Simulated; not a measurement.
**BiB2P (ordered alloy, started on the zincblende lattice) (I-42d): the gap up the ladder of methods**

Wanted: a ladder of band gaps for BiB2P (ordered alloy, started on the zincblende lattice) (I-42d), cheapest first.

Program: an electronic-structure code. Level of theory: density functionals, hybrids and G0W0, plane waves, PAW. Results are calculated unless marked as measured.

## (1) Set-up

The structure is tetragonal, space group I-42d (No. 122). The conventional cell has a = 5.036 Å, b = 5.036 Å, c = 9.825 Å, α = 90.00°, β = 90.00°, γ = 90.00°. Nearest to P lie 4 B at 1.99 Å. B has 2 P at 1.99 Å and 2 Bi at 2.38 Å nearest. Bi has 4 B at 2.38 Å nearest. It derives from B1Bi1. Farther neighbours are not listed.

The structure was relaxed with PBE. The runs that relaxed it are not among those shown. Spin-orbit coupling is left out unless a step names it. The default PAW set here is soft_2. Its files were made with PBE.

## (2) PBE on the 6×6×6 mesh

The cheap functional maps the bands first; the places of the edges decide which points the dearer methods must see.

This step: DFT, PBE, plane waves, PAW.

File input.yaml:

```yaml
crystal:
  lattice:
    - [-2.5179240962, 2.5179240962, 4.9123696001]
    - [2.5179240962, -2.5179240962, 4.9123696001]
    - [2.5179240962, 2.5179240962, -4.9123696001]
  atoms:
    - { symbol: P, position: [0.0, 0.0, 0.0] }
    - { symbol: B, position: [0.625, 0.6921736094, 0.5671736094] }
    - { symbol: P, position: [0.25, 0.75, 0.5] }
    - { symbol: B, position: [0.9421736094, 0.375, 0.0671736094] }
    - { symbol: Bi, position: [0.5, 0.5, 0.0] }
    - { symbol: B, position: [0.125, 0.0578263906, 0.4328263906] }
    - { symbol: Bi, position: [0.75, 0.25, 0.5] }
    - { symbol: B, position: [0.3078263906, 0.875, -0.0671736094] }
kpoints:
  mp_grid: { grid: [6, 6, 6] }
  band_path:
    path:
      - [[0.0, 0.0, 0.0], [0.0, 0.0, 0.5], [0.25, 0.25, 0.25], [0.0, 0.5, 0.0], [0.0, 0.0, 0.0], [0.5, 0.5, -0.5], [0.3125, 0.6875, -0.3125]]
      - [[-0.3125, 0.3125, 0.3125], [0.0, 0.0, 0.0]]
      - [[0.0, 0.0, 0.5], [-0.125, 0.125, 0.5]]
      - [[0.5, 0.5, -0.125], [0.5, 0.5, -0.5]]
    npoints: 10
hamiltonian:
  xc: pbe
scf:
  occupations: { method: fermi_dirac, width: 0.02 }
  n_extra_bands: 6
output:
  eigenvalues: true
  forces: true
  stress: true
  write_density: true
  write_potential: true
  elf: true
  volumetric_format: npy
```

The run is started by

```sh
> dft run input.yaml --threads 4 --pin off --max-ram 17510MiB --backend cpu --events-out ev --progress --plain --runs-dir out
```

Numbers of over 12 decimals in the logs are rounded to 6 here.

The program printed:

```text
scf.n_extra_bands = 6 over 26 filled bands (N_el = 52.0): the run solves 32 bands
Engine: dft, aarch64-unknown-linux-gnu
Pseudopotentials: kind: paw
Pseudopotential: P, paw, valence charge 5, recommended cutoff 420 eV (normal), P.paw
Pseudopotential: B, paw, valence charge 3, recommended cutoff 420 eV (normal), B.paw
Pseudopotential: Bi, paw, valence charge 15, recommended cutoff 420 eV (normal), Bi.paw
Functional definition: PBE
  parameter kappa = 0.804
  parameter beta = 0.066725
  exchange = pbe_x(kappa = kappa, mu = beta*pi^2/3)
  correlation = pbe_c(beta = beta)
Crystal: 8 atoms, lattice volume = 124.577 Å³
Basis set: ecut = 420 eV, 2421 PW (Γ), exchange–correlation on 90×90×90 points (8 copies of the dense FFT grid, shifted against one another)
Bands: 32, of which v1, the nominal top of the filled ones, is band 26 counted from 1 (25 counted from 0)
Symmetry: 8 space group operations
Space group: I-42d (ITA 122), of the structure as read, at distance tolerance 5.0e-5 Å
k-points: 30 of 216 (time reversal used)
Non-local potential: P, projectors of the file, l = 0: 2, l = 1: 2, l = 2: 2
Non-local potential: B, projectors of the file, l = 0: 2, l = 1: 2, l = 2: 1
Non-local potential: Bi, projectors of the file, l = 0: 2, l = 1: 2, l = 2: 2, l = 3: 2
PAW form: soft (Blöchl's): semilocal exchange-correlation on the pseudo side does not see the compensation charge
PAW one-centre angular grid: P, 110 points (default); XC on 64 Gauss nodes
PAW one-centre angular grid: B, 110 points (default); XC on 64 Gauss nodes
PAW one-centre angular grid: Bi, 590 points (default); XC on 64 Gauss nodes
Initial density: superposition of atomic densities (neutral atoms: chi_scale 0, normalization atom), corrected by the library's trained network
Initial wavefunctions: pseudopotential atomic-orbital guess
Functional: x = pbe(κ = 0.804, μ = 0.219515), c = pbe(β = 0.066725)
SCF iter   1: F=—  HF=-26926.000103 eV  |F-HF|=—  |Δ(HF+E_count)|=         —  Δρ=1.90e-3  dr2=4.40e-3  ethr=1.77e-3  ⟨swp⟩=8.7  Hψ=4938  notcnv=0
preconditioner: auto → Resta (q_TF=auto, 2.359 Å⁻¹)  ε∞=3.4  [insulator: Δε(μ)=0.555 eV  Ē_g=15.449 eV  σ=0.020 eV  W_gap=1.00  n_scr=30 (ndim 8)  ℏωp=24.0 eV  f_vac=0.000  D(μ)=0.00/eV (n_scr^D=0)  ε∞_Penn≈3.4]
SCF iter   2: F=—  HF=-26925.997733 eV  |F-HF|=—  |Δ(HF+E_count)|=   2.37e-3  Δρ=8.98e-4  dr2=6.39e-4  ethr=8.46e-6  ⟨swp⟩=3.0  Hψ=2319  notcnv=0  defer=48
SCF iter   3: F=—  HF=-26925.998199 eV  |F-HF|=—  |Δ(HF+E_count)|=   4.66e-4  Δρ=4.42e-4  dr2=1.48e-4  ethr=1.23e-6  ⟨swp⟩=3.0  Hψ=1699  notcnv=0  defer=48
SCF iter   4: F=—  HF=-26925.998399 eV  |F-HF|=—  |Δ(HF+E_count)|=   2.00e-4  Δρ=7.38e-5  dr2=5.19e-6  ethr=2.85e-7  ⟨swp⟩=2.0  Hψ=1392  notcnv=0  defer=48
SCF iter   5: F=—  HF=-26925.998391 eV  |F-HF|=—  |Δ(HF+E_count)|=   7.17e-6  Δρ=1.50e-5  dr2=2.00e-7  ethr=9.98e-9  ⟨swp⟩=2.9  Hψ=1985  notcnv=0  defer=48
SCF iter   6: F=-26925.998392 eV  HF=-26925.998392 eV  |F-HF|=2.79e-9  |Δ(HF+E_count)|=   1.93e-7  Δρ=2.88e-6  dr2=1.16e-8  ethr=1.92e-10  ⟨swp⟩=16.7  Hψ=7876  notcnv=0
SCF 1 converged in 6 iterations: F = -26925.998392 eV  dr2 = 1.16e-8
[...]
NSCF: frozen V_eff on 94 k-points
SCF converged after 6 iterations
Free energy (F): -26925.998392 eV
Harris-Foulkes:  -26925.998392 eV  (|F-HF|=2.79e-9)
Internal energy: -26925.998392 eV  (E = F + TS)
E sigma→0 (E₀):  -26925.998392 eV
Entropy (-TS):   -0.000000 eV (-0.000 meV/atom)
Fermi energy:    10.591769 eV
--- Per-component energies (eV) ---
  E_band       = -107.971697
  E_kinetic    = 938.275744
  E_local      = -3265.804495  (includes V_loc(G=0)·N_el)
  E_nonlocal   = 1232.955539
  E_hartree    = 1074.021730
  E_xc         = -551.133465
  E_vxc        = -559.611138  (∫ρ·V_xc dr)
  E_paw        = -22782.872673  (= ΣΔE_a)
  E_vpaw       = -601.833828  (= ΣTr[D̂ρ^β])
  E_aug_tail   = -0.000881  (compensation charges beyond the density's cutoff)
  E_ewald      = -3571.439890
  E_smearing   = -0.000000  (= −TS)
  E_closure    = -0.000000  (closes the sum)
  Σ components = -26925.998392   (vs F -26925.998392, Δ=0.00e0)
--- Forces (eV/Å), atoms counted from 1 ---
  atom   1  P      0.00000000    -0.00000000    -0.00000000
  atom   2  B     -0.00009628     0.00000000     0.00000000
  atom   3  P      0.00000000     0.00000000    -0.00000000
  atom   4  B     -0.00000000    -0.00009628     0.00000000
  atom   5  Bi    -0.00000000    -0.00000000     0.00000000
  atom   6  B      0.00009628     0.00000000     0.00000000
  atom   7  Bi    -0.00000000     0.00000000     0.00000000
  atom   8  B     -0.00000000     0.00009628     0.00000000
  max |Σ_I F_I| component: 2.82e-17 eV/Å
--- Stress (GPa, compression-positive) ---
        0.002116       0.000000      -0.000000
        0.000000       0.002116      -0.000000
       -0.000000      -0.000000       0.002886
  P = ⅓ Tr σ = 0.0024 GPa (0.024 kbar)
--- Band table (eV; the first three rows and the last of 30) ---
  k-point 0: bands = [... 22 lower, 7.2888, 10.2555, 10.2555, 10.3269, 10.9789, 11.4009, 13.2952, 13.5971, ... 2 higher]
  k-point 1: bands = [... 22 lower, 7.6853, 8.7472, 9.5818, 10.1362, 11.3959, 13.0537, 13.4927, 13.6365, ... 2 higher]
  k-point 2: bands = [... 22 lower, 8.0194, 8.2467, 9.2038, 9.8273, 12.0711, 13.1092, 13.5598, 13.6194, ... 2 higher]
  k-point 29: bands = [... 22 lower, 8.0010, 8.0010, 8.9427, 8.9427, 11.1848, 11.1848, 11.9362, 11.9362, ... 2 higher]
```

Elapsed: 8.2 s, on 4 threads of Arm Neoverse V1, shared host; peak memory 0.57 GiB; 32 s of CPU time.

This step gave:

```yaml
pressure: 0.002373 GPa
filled_bands: 26
gap: 0.5358 eV
valence_top_at: Γ
conduction_bottom_at: k = (0.250, 0.250, -0.250)
least_direct_gap: 0.6520 eV
```

The gap is indirect, with the least direct gap 0.12 eV higher.

## (3) PBE+SOC on the 6×6×6 mesh

The many-body steps leave out spin-orbit coupling, so its effect is taken from a two-component run, with twice the bands.

This step: DFT, PBE with spin-orbit coupling, plane waves, PAW.

input.yaml, the sections that differ from step 2:

```yaml
kpoints:
  mp_grid: { grid: [6, 6, 6] }
  band_path:
    path:
      - [0.0, 0.0, 0.0]
      - [0.0, 0.0, 0.5]
      - [0.25, 0.25, 0.25]
      - [0.0, 0.5, 0.0]
      - [0.5, 0.5, -0.5]
      - [0.3125, 0.6875, -0.3125]
      - [-0.3125, 0.3125, 0.3125]
      - [-0.125, 0.125, 0.5]
      - [0.25, 0.25, -0.25]
    npoints: 1
scf:
  occupations: { method: fermi_dirac, width: 0.02 }
  n_extra_bands: 12
magnetization:
  noncollinear: true
  spin_orbit: true
output:
  eigenvalues: true
  forces: true
  stress: true
# crystal, hamiltonian: as in step 2
```

The program printed:

```text
[...]
non-collinear run that drives no moment, with spin-orbit: no starting moment large enough to seed its density (crystal.atoms[].spin), no starting occupations that ask for one, no magnetisation constraint and no magnetic field, so the semilocal B_xc is pinned to zero
Crystal: 8 atoms, lattice volume = 124.577 Å³
Basis set: ecut = 420 eV, 2421 PW (Γ), exchange–correlation on 90×90×90 points (8 copies of the dense FFT grid, shifted against one another)
Bands: 64, of which v1, the nominal top of the filled ones, is band 52 counted from 1 (51 counted from 0)
Symmetry: 8 space group operations + 8 with time reversal
[...]
k-points: 30 of 216 (time reversal used)
Projection manifold: j_resolved (fully-relativistic pseudo-atomic orbitals)
[...]
atom   4  B     -0.00000000     0.00044751     0.00000000
  atom   5  Bi    -0.00000000    -0.00000000     0.00000000
  atom   6  B     -0.00044751     0.00000000     0.00000000
  atom   7  Bi    -0.00000000     0.00000000     0.00000000
  atom   8  B     -0.00000000    -0.00044751     0.00000000
  max |Σ_I F_I| component: 9.00e-18 eV/Å
--- Stress (GPa, compression-positive) ---
       -0.178150      -0.000000      -0.000000
       -0.000000      -0.178150      -0.000000
        0.000000      -0.000000      -0.136746
  P = ⅓ Tr σ = -0.1643 GPa (-1.643 kbar)
--- Band table (eV; the first three rows and the last of 30) ---
  k-point 0: bands = [... 48 lower, 10.3871, 10.3871, 10.4123, 10.4123, 10.9780, 10.9780, 11.4009, 11.4009, ... 8 higher]
  k-point 1: bands = [... 48 lower, 9.4204, 9.6179, 10.1285, 10.1492, 11.3579, 11.4273, 12.9638, 13.0888, ... 8 higher]
  k-point 2: bands = [... 48 lower, 9.1832, 9.2018, 9.8113, 9.8265, 12.0100, 12.1036, 13.0312, 13.1226, ... 8 higher]
  k-point 29: bands = [... 48 lower, 9.0158, 9.0158, 9.0158, 9.0158, 11.1851, 11.1851, 11.1851, 11.1851, ... 8 higher]
[key lines of the parts left out:]
SCF converged after 8 iterations
Magnetization: |M| = 0.0000 μB,  M = (+0.0000, +0.0000, +0.0000) μB
Free energy (F): -27009.471770 eV
Fermi energy:    10.635944 eV
```

Wall time 30 s (4 threads); peak memory 1.3 GiB.

Numbers from this step:

```yaml
pressure: -0.1643 GPa
gap: 0.4490 eV
valence_top_at: Γ
conduction_bottom_at: k = (0.250, 0.250, -0.250)
least_direct_gap: 0.5657 eV
```

The gap stands −0.09 eV against PBE.

## (4) r2SCAN on the 6×6×6 mesh

The meta-GGA depends on the orbitals through the kinetic-energy density, which usually opens the gap somewhat.

This step: DFT, r2SCAN, plane waves, PAW.

input.yaml: that of step 3 with these lines changed.

```diff
@@ -29,9 +29,6 @@
 hamiltonian:
-  xc: pbe
+  xc: r2scan
 scf:
-  occupations: { method: fermi_dirac, width: 0.02 }
-  n_extra_bands: 12
-magnetization:
-  noncollinear: true
-  spin_orbit: true
+  occupations: { method: fixed }
+  n_extra_bands: 6
 output:
```

The program printed:

```text
[...]
Crystal: 8 atoms, lattice volume = 124.577 Å³
Basis set: ecut = 500 eV, 3137 PW (Γ), exchange–correlation on 180×180×180 points (64 copies of the dense FFT grid, shifted against one another)
Bands: 32, of which v1, the nominal top of the filled ones, is band 26 counted from 1 (25 counted from 0)
Symmetry: 8 space group operations
[...]
k-point 0: bands = [... 22 lower, 7.0696, 10.2070, 10.2070, 10.2906, 11.1078, 11.5163, 13.5425, 13.7277, ... 2 higher]
  k-point 1: bands = [... 22 lower, 7.4819, 8.6129, 9.4968, 10.0787, 11.5272, 13.2482, 13.7208, 13.8752, ... 2 higher]
  k-point 2: bands = [... 22 lower, 7.8580, 8.0707, 9.0785, 9.7446, 12.2210, 13.3251, 13.7771, 13.8488, ... 2 higher]
  k-point 29: bands = [... 22 lower, 7.8088, 7.8088, 8.7942, 8.7942, 11.3127, 11.3127, 12.0755, 12.0755, ... 2 higher]
[key lines of the parts left out:]
SCF converged after 6 iterations
Free energy (F): -26964.866245 eV
Fermi energy:    10.290592 eV
P = ⅓ Tr σ = -1.3227 GPa (-13.227 kbar)
```

It took 8.4 s on 4 threads; peak memory 0.77 GiB.

This step gave:

```yaml
pressure: -1.323 GPa
gap: 0.6764 eV
valence_top_at: Γ
conduction_bottom_at: k = (0.250, 0.250, -0.250)
least_direct_gap: 0.8172 eV
```

The gap stands +0.14 eV against PBE.

## (5) HSE06 on the 4×4×4 mesh

HSE06 mixes in a quarter of exact exchange at short range. Exchange couples all pairs of k points, which makes a full band path dear, so levels are read on the mesh and at chosen points.

This step: DFT, HSE06, plane waves, PAW.

input.yaml: that of step 4 with these lines changed.

```diff
@@ -15,3 +15,3 @@
 kpoints:
-  mp_grid: { grid: [6, 6, 6] }
+  mp_grid: { grid: [4, 4, 4] }
   band_path:
@@ -29,3 +29,3 @@
 hamiltonian:
-  xc: r2scan
+  xc: hse06
 scf:
@@ -35,3 +35 @@
   eigenvalues: true
-  forces: true
-  stress: true
```

The program printed:

```text
[...]
davidson cushion auto → on  (no smearing: the cushion is to keep the highest requested band from converging to the state above it; pin scf.eigensolver.cushion to override)
Crystal: 8 atoms, lattice volume = 124.577 Å³
Basis set: ecut = 420 eV, 2421 PW (Γ)
Bands: 32, of which v1, the nominal top of the filled ones, is band 26 counted from 1 (25 counted from 0)
Symmetry: 8 space group operations
[...]
k-points: 13 of 64 (time reversal used)
[...]
Fermi energy:    9.955816 eV
[...]
--- Band table (eV; the first three rows and the last of 13) ---
  k-point 0: bands = [... 22 lower, 6.6613, 9.8834, 9.8834, 9.9558, 11.2061, 11.6048, 13.8749, 14.0285, ... 2 higher]
  k-point 1: bands = [... 22 lower, 7.2113, 7.5924, 8.7108, 9.6213, 11.9590, 13.9584, 13.9882, 14.1362, ... 2 higher]
  k-point 2: bands = [... 22 lower, 8.5926, 8.5926, 9.2370, 9.2370, 12.4514, 12.4514, 13.6466, 13.6466, ... 2 higher]
  k-point 12: bands = [... 22 lower, 7.4458, 7.4458, 8.4903, 8.4903, 11.4230, 11.4230, 12.1646, 12.1646, ... 2 higher]
[key lines of the parts left out:]
Free energy (F): -26935.114504 eV
```

Run time: 89 s. Hardware: 4 threads; peak memory 2.2 GiB; 5.4 min of CPU time.

Numbers from this step:

```
gap                  : 1.107 eV
valence top at       : Γ
conduction bottom at : k = (0.250, 0.250, -0.250)
least direct gap     : 1.250 eV
```

The gap stands +0.57 eV against PBE.

[end of part 1 of 2]

[Paths, hosts, dates, memory and timing lines, banners, echoed tables and standing remarks are left out of the program output.]

[Logs are printed without paths, hosts, clocks, repeated set-up lines and the standing remarks that a program may print on its own settings, such as how far it seeks lower states.]

[Runs of the session that timed out or met a known fault of the program may be left out.]

[Cells called generated may have been cut or substituted from an entry of the Crystallography Open Database or the Materials Project.]

[Hosts, paths, dates, database ids (printed as entryN), source tags and the programs' standing remarks are cut or masked in the printed files.]
